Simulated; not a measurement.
# What KTaSe3 (built on the sites of a database entry of KTaO3) distorts into

Which phase does KTaSe3 (built on the sites of a database entry of KTaO3) fall into along its unstable mode, and how much energy does it gain?

Main program and level: unnamed code; DFT LDA, scalar-relativistic, plane waves, PAW.

The structure was built from a prototype and need not be the compound's stable phase.

### 1. The structure

The structure is cubic, space group Pm-3m (No. 221). Conventional cell: a = 4.998 Å, b = 4.998 Å, c = 4.998 Å, α = 90.00°, β = 90.00°, γ = 90.00°. Nearest to K lie 12 Se at 3.53 Å. Nearest to Ta lie 6 Se at 2.50 Å. Se has 2 Ta at 2.50 Å and 4 K at 3.53 Å nearest. Farther neighbours and most contacts between anions are not listed.

As a file:

```cif
data_structure
_symmetry_space_group_name_H-M 'P 1'
_symmetry_Int_Tables_number 1
_cell_length_a 4.9981
_cell_length_b 4.9981
_cell_length_c 4.9981
_cell_angle_alpha 90.000
_cell_angle_beta 90.000
_cell_angle_gamma 90.000
_cell_volume 124.86
loop_
_atom_site_label
_atom_site_type_symbol
_atom_site_fract_x
_atom_site_fract_y
_atom_site_fract_z
_atom_site_occupancy
K1 K 0.50000 0.50000 0.50000 1
Ta2 Ta 0.00000 0.00000 0.00000 1
Se3 Se 0.50000 0.00000 0.00000 1
Se4 Se 0.00000 0.50000 0.00000 1
Se5 Se 0.00000 0.00000 0.50000 1
```

### 2. Response at finite wavevector

The cell comes from relaxations at this level that are not shown. Stability and thermal properties need the whole zone. Linear response on a 2×2×2 q mesh gives force constants as far as a supercell of that size would.

input.yaml

```yaml
crystal:
  lattice:
    - [4.9981413134, 0.0, 0.0]
    - [0.0, 4.9981413134, 0.0]
    - [0.0, 0.0, 4.9981413134]
  atoms:
    - { symbol: K, position: [0.5, 0.5, 0.5] }
    - { symbol: Ta, position: [0.0, 0.0, 0.0] }
    - { symbol: Se, position: [0.5, 0.0, 0.0] }
    - { symbol: Se, position: [0.0, 0.5, 0.0] }
    - { symbol: Se, position: [0.0, 0.0, 0.5] }
kpoints:
  mp_grid: { grid: [6, 6, 6] }
hamiltonian:
  xc: lda
scf:
  occupations: { method: methfessel_paxton, width: 0.15 }
output:
  eigenvalues: true
phonons:
  method: dfpt
  qmesh: [2, 2, 2]
  temperatures: { t_max: 1000, t_step: 50 }
  qpath:
    path:
      - [[0.0, 0.0, 0.0], [0.0, 0.5, 0.0], [0.5, 0.5, 0.0], [0.0, 0.0, 0.0], [0.5, 0.5, 0.5], [0.0, 0.5, 0.0]]
      - [[0.5, 0.5, 0.5], [0.5, 0.5, 0.0]]
    npoints: 10
```

Launch:

```sh
> dft run input.yaml --threads 8 --pin off --max-ram 14336MiB --backend cpu --events-out ev --progress --plain --runs-dir out
```

Numbers of over 12 decimals in the logs are rounded to 6 here.

The program printed:

```text
Engine: dft, x86_64-unknown-linux-gnu
Pseudopotentials: kind: paw
Pseudopotential: K, paw, valence charge 9, recommended cutoff 420 eV (normal), K.paw
Pseudopotential: Ta, paw, valence charge 13, recommended cutoff 420 eV (normal), Ta.paw
Pseudopotential: Se, paw, valence charge 16, recommended cutoff 420 eV (normal), Se.paw
Functional definition: SPW92
  exchange = slater_x
  correlation = pw_c
Crystal: 5 atoms, lattice volume = 124.861 Å³
Basis set: ecut = 420 eV, 2469 PW (Γ), exchange–correlation on 72×72×72 points (8 copies of the dense FFT grid, shifted against one another)
Bands: 42, of which v1, the nominal top of the filled ones, is band 35 counted from 1 (34 counted from 0)
Symmetry: 48 space group operations
k-points: 20 of 216
Non-local potential: K, projectors of the file, l = 0: 3, l = 1: 2, l = 2: 2
Non-local potential: Ta, projectors of the file, l = 0: 3, l = 1: 2, l = 2: 2, l = 3: 1
Non-local potential: Se, projectors of the file, l = 0: 2, l = 1: 2, l = 2: 3, l = 3: 1
PAW form: soft (Blöchl's): semilocal exchange-correlation on the pseudo side does not see the compensation charge
PAW frozen core: K, regenerated for the run's functional, and the local potential with it (the file was generated under x = pbe(κ = 0.804, μ = 0.219515), c = pbe(β = 0.066725))
PAW frozen core: Ta, regenerated for the run's functional, and the local potential with it (the file was generated under x = pbe(κ = 0.804, μ = 0.219515), c = pbe(β = 0.066725))
PAW frozen core: Se, regenerated for the run's functional, and the local potential with it (the file was generated under x = pbe(κ = 0.804, μ = 0.219515), c = pbe(β = 0.066725))
PAW one-centre angular grid: K, 110 points (default); XC on 64 Gauss nodes
PAW one-centre angular grid: Ta, 590 points (default); XC on 64 Gauss nodes
PAW one-centre angular grid: Se, 590 points (default); XC on 64 Gauss nodes
Initial density: superposition of atomic densities (neutral atoms: chi_scale 0, normalization atom), corrected by the library's trained network
Initial wavefunctions: pseudopotential atomic-orbital guess
Functional: x = slater, c = lda
SCF iter   1: F=—  HF=-27332.562336 eV  |F-HF|=—  |Δ(HF+E_count)|=         —  Δρ=5.05e-3  dr2=2.08e-2  ethr=1.77e-3  ⟨swp⟩=6.9  Hψ=3155  notcnv=0
preconditioner: auto → Resta (q_TF=auto, 2.477 Å⁻¹)  ε∞=4.2  [insulator: Δε(μ)=0.262 eV  Ē_g=10.137 eV  σ=0.150 eV  W_gap=0.79  n_scr=26 (ndim 8)  ℏωp=18.2 eV  f_vac=0.050  D(μ)=0.60/eV (n_scr^D=0)  ε∞_Penn≈4.2]
SCF iter   2: F=—  HF=-27332.559732 eV  |F-HF|=—  |Δ(HF+E_count)|=   2.60e-3  S|Δr|=    0.00e0  Δρ=2.76e-3  dr2=4.77e-3  ethr=2.97e-5  ⟨swp⟩=2.7  Hψ=1544  notcnv=0
SCF iter   3: F=—  HF=-27332.559103 eV  |F-HF|=—  |Δ(HF+E_count)|=   6.29e-4  S|Δr|=    0.00e0  Δρ=1.07e-3  dr2=1.31e-3  ethr=6.82e-6  ⟨swp⟩=2.4  Hψ=1452  notcnv=0
SCF iter   4: F=—  HF=-27332.558946 eV  |F-HF|=—  |Δ(HF+E_count)|=   1.57e-4  S|Δr|=    0.00e0  Δρ=1.75e-4  dr2=7.92e-5  ethr=1.88e-6  ⟨swp⟩=2.0  Hψ=883  notcnv=0
SCF iter   5: F=—  HF=-27332.558945 eV  |F-HF|=—  |Δ(HF+E_count)|=   9.06e-7  S|Δr|=    0.00e0  Δρ=4.62e-5  dr2=4.44e-6  ethr=1.13e-7  ⟨swp⟩=2.0  Hψ=1005  notcnv=0
SCF iter   6: F=—  HF=-27332.558942 eV  |F-HF|=—  |Δ(HF+E_count)|=   2.72e-6  S|Δr|=    0.00e0  Δρ=1.63e-5  dr2=4.38e-7  ethr=6.34e-9  ⟨swp⟩=2.0  Hψ=1481  notcnv=0
SCF iter   7: F=—  HF=-27332.558942 eV  |F-HF|=—  |Δ(HF+E_count)|=   1.61e-7  S|Δr|=    0.00e0  Δρ=5.46e-6  dr2=4.45e-8  ethr=6.26e-10  ⟨swp⟩=2.0  Hψ=1480  notcnv=0
SCF iter   8: F=—  HF=-27332.558942 eV  |F-HF|=—  |Δ(HF+E_count)|=   2.42e-8  S|Δr|=    0.00e0  Δρ=1.49e-6  dr2=2.18e-9  ethr=6.35e-11  ⟨swp⟩=2.0  Hψ=1480  notcnv=0
SCF iter   9: F=—  HF=-27332.558942 eV  |F-HF|=—  |Δ(HF+E_count)|=  1.46e-11  S|Δr|=    0.00e0  Δρ=1.79e-7  dr2=4.14e-11  ethr=3.12e-12  ⟨swp⟩=2.0  Hψ=1056  notcnv=0
SCF iter  10: F=-27332.558942 eV  HF=-27332.558942 eV  |F-HF|=3.64e-12  |Δ(HF+E_count)|=  3.64e-12  S|Δr|=    0.00e0  Δρ=3.82e-8  dr2=2.36e-12  ethr=1.00e-12  ⟨swp⟩=8.6  Hψ=4195  notcnv=0
SCF 1 converged in 10 iterations: F = -27332.558942 eV  dr2 = 2.36e-12
  greatest PAW one-centre occupation: 1.000 electrons in one spin orbital (limit 2), on the Ta atom at site 1 (counted from 0), in its partial waves of l = 0
Initial density: read from a saved state, or passed on in memory by an earlier SCF of this step, an earlier step, the calling program or the single point that the run made first
iter 1 solved again at ethr=2.02e-7 eV; its pass at ethr=3.10e-3 eV (dr2=1.41e-4 eV) is discarded
SCF iter   1: F=—  HF=-27332.558945 eV  |F-HF|=—  |Δ(HF+E_count)|=         —  Δρ=5.49e-7  dr2=1.67e-10  ethr=2.02e-7  ⟨swp⟩=3.0  Hψ=5116  notcnv=0
eigensolver tolerance schedule: the retry pair's looser diagonalisation over-reported the residual by 844023.13 of it (diagonalisation noise at an unbounded share of the residual, at the tolerance the schedule requests for it); recorded, not acted on — ethr = c·dr2/N_el stays at c = 1.0e-1
preconditioner: auto → Resta (q_TF=auto, 2.477 Å⁻¹)  ε∞=4.2  [insulator: Δε(μ)=0.261 eV  Ē_g=10.168 eV  σ=0.150 eV  W_gap=0.79  n_scr=26 (ndim 8)  ℏωp=18.2 eV  f_vac=0.043  D(μ)=0.38/eV (n_scr^D=0)  ε∞_Penn≈4.2]
SCF iter   2: F=—  HF=-27332.558942 eV  |F-HF|=—  |Δ(HF+E_count)|=   2.61e-6  S|Δr|=    0.00e0  Δρ=2.72e-7  dr2=8.04e-11  ethr=1.00e-12  ⟨swp⟩=3.8  Hψ=2308  notcnv=0
SCF iter   3: F=—  HF=-27332.558942 eV  |F-HF|=—  |Δ(HF+E_count)|=  4.37e-11  S|Δr|=    0.00e0  Δρ=1.76e-7  dr2=1.87e-11  ethr=1.00e-12  ⟨swp⟩=1.0  Hψ=840  notcnv=0
SCF iter   4: F=-27332.558942 eV  HF=-27332.558942 eV  |F-HF|=7.28e-12  |Δ(HF+E_count)|=  7.28e-12  S|Δr|=    0.00e0  Δρ=1.19e-7  dr2=7.90e-12  ethr=1.00e-12  ⟨swp⟩=4.2  Hψ=2185  notcnv=0
SCF 2 converged in 4 iterations: F = -27332.558942 eV  dr2 = 7.90e-12
phonons: the bands overlap, so this run is a metal and interpolates without the dipole-dipole term. If the crystal is really an insulator or semiconductor, its LO-TO splitting is missing
NSCF: frozen V_eff on 20 k-points
NSCF: frozen V_eff on 64 k-points
DFPT response loops at q = (0, 0, 0) (fractional): preconditioner auto → Kerker (q_TF=auto, 2.477 Å⁻¹) (partly filled bands, converged f_vac=0.043); β = 1.00, the filter's whole step (`scf.mixing.beta` (0.50) is not read by the response loops under this deck's `scf.mixing.preconditioner`; to damp them name `kerker` or `kerker_dos`, under which they read `scf.mixing.beta`, and type it under 1.00, their step now; both keys bind the ground state too); Broyden in place of MSR1
NSCF: frozen V_eff on 128 k-points
DFPT response loops at q = (0, 0, -0.5) (fractional): mixed as the last ones told, above
NSCF: frozen V_eff on 128 k-points
DFPT response loops at q = (0, -0.5, -0.5) (fractional): mixed as the last ones told, above
NSCF: frozen V_eff on 128 k-points
DFPT response loops at q = (-0.5, -0.5, -0.5) (fractional): mixed as the last ones told, above
SCF converged after 10 iterations
Stability not checked: this state was not tested for a lower state beside it, because cold or Methfessel-Paxton smearing, or corrected tetrahedra, fill the levels in a way that the test cannot read (fill_not_monotonic; see scf.lower_state_search)
Free energy (F): -27332.558942 eV
Harris-Foulkes:  -27332.558942 eV  (|F-HF|=3.64e-12)
Internal energy: -27332.566350 eV  (E = F + TS)
E sigma→0 (E₀):  -27332.560794 eV
Entropy (-TS):   0.007408 eV (1.482 meV/atom)
Fermi energy:    8.671122 eV
Step filling:    the computed levels leave a gap of 0.2614 eV = 1.7 smearing widths at the electron count; against every level under it full and every level over it empty, smearing changes F+E_penalty+E_count by +2.296 meV and its σ→0 estimate by +0.445 meV
--- Per-component energies (eV) ---
  E_band       = -1450.006868
  E_kinetic    = 981.051639
  E_local      = -9345.679454  (includes V_loc(G=0)·N_el)
  E_nonlocal   = -1734.220485
  E_hartree    = 4409.706466
  E_xc         = -662.426773
  E_vxc        = -665.441628  (∫ρ·V_xc dr)
  E_paw        = -14370.799676  (= ΣΔE_a)
  E_vpaw       = 494.871909  (= ΣTr[D̂ρ^β])
  E_aug_tail   = -0.001753  (compensation charges beyond the density's cutoff)
  E_ewald      = -6617.364804
  E_core_change = 7.168490  (= ΣΔE_core)
  E_smearing   = 0.007408  (= −TS)
  E_closure    = -0.000000  (closes the sum)
  Σ components = -27332.558942   (vs F -27332.558942, Δ=0.00e0)
--- Band table (eV; the first three rows and the last of 20) ---
  k-point 0: bands = [... 31 lower, 7.2655, 7.6500, 7.6500, 7.6500, 8.0642, 8.0642, 8.0642, 10.0378, ... 3 higher]
  k-point 1: bands = [... 31 lower, 7.0792, 7.0850, 7.6658, 7.7619, 7.7619, 8.8866, 8.8866, 10.0599, ... 3 higher]
  k-point 2: bands = [... 31 lower, 6.1152, 6.7750, 7.6982, 7.7387, 7.7387, 10.0052, 10.0052, 10.0891, ... 3 higher]
  k-point 19: bands = [... 31 lower, 3.9303, 8.7858, 8.7858, 8.7858, 10.7367, 10.7367, 10.7367, 11.8400, ... 3 higher]
--- Phonons (Γ-DFPT): 4 representative perturbations + reference (Σ response iterations 12) ---
  ASR residual: 2.393e-5 → 0.000e0 eV/Å²; symmetrization residual: 1.052e-5 eV/Å²
  ASR residual per site (eV/Å²): 1.79e-5 2.39e-5 8.77e-6 8.77e-6 8.77e-6
  Γ frequencies (cm⁻¹): 0.00 0.00 0.00 51.97 51.97 51.97 70.83 70.83 70.83 81.21 81.21 81.21 232.20 232.20 232.20
--- Phonons (arbitrary-q DFPT): 4 irreducible q on the 2×2×2 mesh ---
  q = [0.0000, 0.0000, 0.0000] (star 1, of the zone-centre solve; hermiticity 1.66e-6, symmetrization 4.13e-12): -0.00 0.00 0.00 51.97 51.97 51.97 70.83 70.83 70.83 81.21 81.21 81.21 232.20 232.20 232.20
  q = [0.0000, 0.0000, -0.5000] (star 3, 9 solved perturbations in 504 linear systems a pass and spin channel, the states on 64 of 216 k-point pairs; hermiticity 7.67e-7, symmetrization 2.50e-12): 14.40 14.40 66.57 66.57 66.65 66.65 82.05 83.65 93.69 95.18 95.18 152.79 230.49 230.49 270.04
  q = [0.0000, -0.5000, -0.5000] (star 3, 9 solved perturbations in 504 linear systems a pass and spin channel, the states on 64 of 216 k-point pairs; hermiticity 1.04e-6, symmetrization 9.59e-13): -49.10 -20.12 66.14 66.14 71.05 91.97 91.97 94.30 94.30 129.33 154.71 154.71 158.28 229.09 287.64
  q = [-0.5000, -0.5000, -0.5000] (star 1, 4 solved perturbations in 184 linear systems a pass and spin channel, the states on 64 of 216 k-point pairs; hermiticity 7.33e-8, symmetrization 4.87e-12): -50.87 -50.87 -50.87 70.89 70.89 70.89 95.94 95.94 130.27 130.27 130.27 155.96 155.96 155.96 303.54
  sum rule: each row above includes the acoustic sum rule's correction from the zone centre's row sums; it moved no ω² by more than (0.35 cm⁻¹)²
  mesh force constants: q→R imaginary residual 2.11e-18; ASR residual 2.393e-5 → 0.000e0 eV/Å²; symmetrization residual 5.329e-15 eV/Å²
  interpolated dispersion: 62 rows × 15 modes
  density of states and harmonic sums: on the 14×14×14 q-mesh, interpolated from the force constants of a 2×2×2 supercell (no non-analytic term)
  largest difference from the sums on the solved wave vectors: F 2.57e-1 eV, S 3.49e-4 and C_V 9.18e-5 eV/K
  zero-point energy: 0.101929 eV/cell   skipped modes (ω ≤ 0): 73, of them read as no rigid motion or as one in doubt: 70 (4.362e-1 modes/cell left out, lowest -50.87 cm⁻¹)   left out of the sums: 2.92e-2 of the cell's modes: C_V's classical limit lies that fraction below 3 k_B per atom; for a crystal, a wire or a layer, F and S can be off by more, and a phonons.interpolated_qmesh denser along its periods is the remedy for the sampling
```

It took 39 s on 8 threads of AMD EPYC 9R45 (Zen 5), shared host; peak memory 1.4 GiB; 4.5 min of CPU time.

In the SCF lines HF is the Harris–Foulkes energy and dr2 the Hartree energy of the density residual, in eV; the loop may stop once dr2 is under the threshold and the program's other checks hold. Hψ counts applications of the Hamiltonian.

This step gave:

| Property | Result |
| --- | --- |
| volume per atom | 24.97 Å³ |
| gap on the k-mesh | 0 eV |
| sum-rule residual before enforcement | 2.39e-5 eV/Å² |
| lowest frequency on the path | -50.87 cm⁻¹ |
| point group | m-3m |
| highest frequency on the path or at a solved wavevector | 303.5 cm⁻¹ |
| highest optical mode at the zone centre (no LO-TO term) | 232.2 cm⁻¹ |
| lowest optical zone-centre mode | 51.97 cm⁻¹ |
| lowest mode on the q mesh (acoustic modes at Γ apart) | -50.87 cm⁻¹ |

Frequencies (cm⁻¹) solved at each irreducible wavevector; negative means imaginary. Frequencies by wavevector, by row:

```
q in reciprocal lattice units  star  mode 1  mode 2  mode 3  mode 4  mode 13  mode 14  mode 15
                        0 0 0     1       0       0       0      52    232.2    232.2    232.2
                     0 0 -0.5     3    14.4    14.4    66.6    66.6    230.5    230.5      270
                  0 -0.5 -0.5     3   -49.1   -20.1    66.1    66.1    158.3    229.1    287.6
               -0.5 -0.5 -0.5     1   -50.9   -50.9   -50.9    70.9      156      156    303.5
```

Interpolated from a 2×2×2 q mesh. The phonon branches at the labelled points (cm⁻¹):

```
    point  branch 1  branch 2  branch 3  branch 4  branch 12  branch 13  branch 14  branch 15
        Γ         0         0         0        52         81        232        232        232
  halfway        18        18        56        56        115        231        231        250
        X        14        14        67        67        153        230        230        270
  halfway        -6        28        60        68        154        197        230        281
        M       -49       -20        66        66        155        158        229        288
  halfway        16        32        62        62        119        213        231        268
        Γ         0         0         0        52         81        232        232        232
  halfway        32        32        46        70        120        204        204        284
        R       -51       -51       -51        71        156        156        156        304
  halfway        25        32        38        66        155        179        194        294
        X        14        14        67        67        153        230        230        270
jump to R       -51       -51       -51        71        156        156        156        304
  halfway       -50        30        30        70        155        155        177        300
        M       -49       -20        66        66        155        158        229        288
```

Symmetry leaves 4 wavevectors to solve. The lowest mode among them, the acoustic zeros apart, lies at q = (-0.5, -0.5, -0.5) and is imaginary, 50.9i cm⁻¹, so the energy falls along it.

### 3. The mode frozen in, largest atomic shift 0 Å

The mode followed lies at q = (-0.5, -0.5, -0.5) with frequency 50.9i cm⁻¹ and is 3-fold degenerate, the softest among the wavevectors solved. At small amplitude the distorted cell has space group no. 140 by a symmetry search on the positions. The undistorted cell that holds it gives the zero of energy on the same k mesh.

System of this step: KTaSe3 (built on the sites of a database entry of KTaO3). Symmetry: Pm-3m, No. 221, cubic system. The conventional cell has a = 4.998 Å, b = 4.998 Å, c = 4.998 Å, α = 90.00°, β = 90.00°, γ = 90.00°. Nearest to K lie 12 Se at 3.53 Å. Ta has 6 Se at 2.50 Å nearest. Nearest to Se lie 2 Ta at 2.50 Å and 4 K at 3.53 Å. Farther neighbours and most contacts between anions are not listed.

input.yaml

```yaml
crystal:
  lattice:
    - [4.9981413134, 4.9981413134, 0.0]
    - [4.9981413134, 0.0, 4.9981413134]
    - [4.9981413134, 0.0, -4.9981413134]
  atoms:
    - { symbol: K, position: [0.5, 0.25, 0.75] }
    - { symbol: K, position: [0.5, 0.75, 0.25] }
    - { symbol: Ta, position: [0.0, 0.0, 0.0] }
    - { symbol: Ta, position: [0.0, 0.5, 0.5] }
    - { symbol: Se, position: [0.0, 0.75, 0.75] }
    - { symbol: Se, position: [0.0, 0.25, 0.25] }
    - { symbol: Se, position: [0.5, 0.75, 0.75] }
    - { symbol: Se, position: [0.5, 0.25, 0.25] }
    - { symbol: Se, position: [0.0, 0.75, 0.25] }
    - { symbol: Se, position: [0.0, 0.25, 0.75] }
kpoints:
  mp_grid: { grid: [6, 6, 6] }
hamiltonian:
  xc: lda
scf:
  occupations: { method: methfessel_paxton, width: 0.15 }
output:
  forces: true
  stress: true
  eigenvalues: true
```

The program printed:

```text
[...]
Crystal: 10 atoms, lattice volume = 249.721 Å³
Basis set: ecut = 420 eV, 4909 PW (Γ)
Bands: 84, of which v1, the nominal top of the filled ones, is band 70 counted from 1 (69 counted from 0)
Symmetry: 96 space group operations
[...]
k-points: 16 of 216
[...]
k-point 0: bands = [... 66 lower, 7.7287, 8.0571, 8.0571, 8.0571, 8.7586, 8.7586, 8.7586, 10.1228, ... 10 higher]
  k-point 1: bands = [... 66 lower, 7.6983, 8.4091, 8.4273, 8.4273, 8.4998, 8.4998, 8.6238, 10.5674, ... 10 higher]
  k-point 2: bands = [... 66 lower, 7.5501, 7.9698, 7.9698, 8.2899, 8.8816, 9.1188, 9.1188, 10.0426, ... 10 higher]
  k-point 15: bands = [... 66 lower, 6.7702, 7.0856, 7.2482, 8.2909, 8.9197, 10.0255, 10.4432, 10.4771, ... 10 higher]
[key lines of the parts left out:]
SCF converged after 7 iterations
Free energy (F): -54665.074817 eV
Fermi energy:    8.485053 eV
P = ⅓ Tr σ = -0.0830 GPa (-0.830 kbar)
```

It took 1.1 s on 8 threads; peak memory 1.3 GiB.

Numbers from this step:

* pressure: -0.08305 GPa
* gap on the k-mesh: 0.05202 eV
* energy from the undistorted cell: 0 meV/atom

The run ends at a pressure of -0.08 GPa.

### 4. The mode frozen in, largest atomic shift 0.45 Å

The atoms are moved along the unstable eigenvector, the largest shift by 0.45 Å, with the cell fixed.

Changes to input.yaml since step 3:

```diff
@@ -12,6 +12,6 @@
     - { symbol: Se, position: [0.0, 0.25, 0.25] }
-    - { symbol: Se, position: [0.5, 0.75, 0.75] }
-    - { symbol: Se, position: [0.5, 0.25, 0.25] }
-    - { symbol: Se, position: [0.0, 0.75, 0.25] }
-    - { symbol: Se, position: [0.0, 0.25, 0.75] }
+    - { symbol: Se, position: [0.5, 0.7049832656, 0.7950167344] }
+    - { symbol: Se, position: [0.5, 0.2950167344, 0.2049832656] }
+    - { symbol: Se, position: [-0.0900334688, 0.7950167344, 0.2950167344] }
+    - { symbol: Se, position: [0.0900334688, 0.2049832656, 0.7049832656] }
 kpoints:
```

The program printed:

```text
[...]
Crystal: 10 atoms, lattice volume = 249.721 Å³
Basis set: ecut = 420 eV, 4909 PW (Γ)
Bands: 84, of which v1, the nominal top of the filled ones, is band 70 counted from 1 (69 counted from 0)
Symmetry: 16 space group operations
[...]
k-points: 30 of 216
[...]
k-point 0: bands = [... 66 lower, 7.5910, 7.8379, 7.9393, 8.0565, 8.0565, 8.7374, 8.7374, 9.5399, ... 10 higher]
  k-point 1: bands = [... 66 lower, 7.7216, 7.8419, 8.1074, 8.1843, 8.4757, 8.6045, 8.6573, 9.8857, ... 10 higher]
  k-point 2: bands = [... 66 lower, 7.4786, 7.8223, 7.9117, 8.0410, 8.8811, 8.9933, 9.0945, 9.9335, ... 10 higher]
  k-point 29: bands = [... 66 lower, 6.6819, 7.7682, 7.8294, 7.8294, 7.8861, 9.4872, 10.1820, 10.1820, ... 10 higher]
[key lines of the parts left out:]
SCF converged after 7 iterations
Free energy (F): -54665.250492 eV
Fermi energy:    8.361644 eV
P = ⅓ Tr σ = -1.4081 GPa (-14.081 kbar)
```

Wall time 1.9 s (8 threads); peak memory 1.4 GiB; 13 s of CPU time.

Numbers from this step:

```
pressure                         : -1.408 GPa
gap on the k-mesh                : 0 eV
energy from the undistorted cell : -17.77 meV/atom
```

The energy, extrapolated to zero smearing, is -17.77 meV/atom against the undistorted cell.

The run ends at a pressure of -1.41 GPa, with forces up to 0.054 eV/Å.

[end of part 1 of 2]

[Logs are printed without paths, hosts, clocks, repeated set-up lines and the standing remarks that a program may print on its own settings, such as how far it seeks lower states.]

[Hosts, paths, dates, database ids (printed as entryN), source tags and the programs' standing remarks are cut or masked in the printed files.]
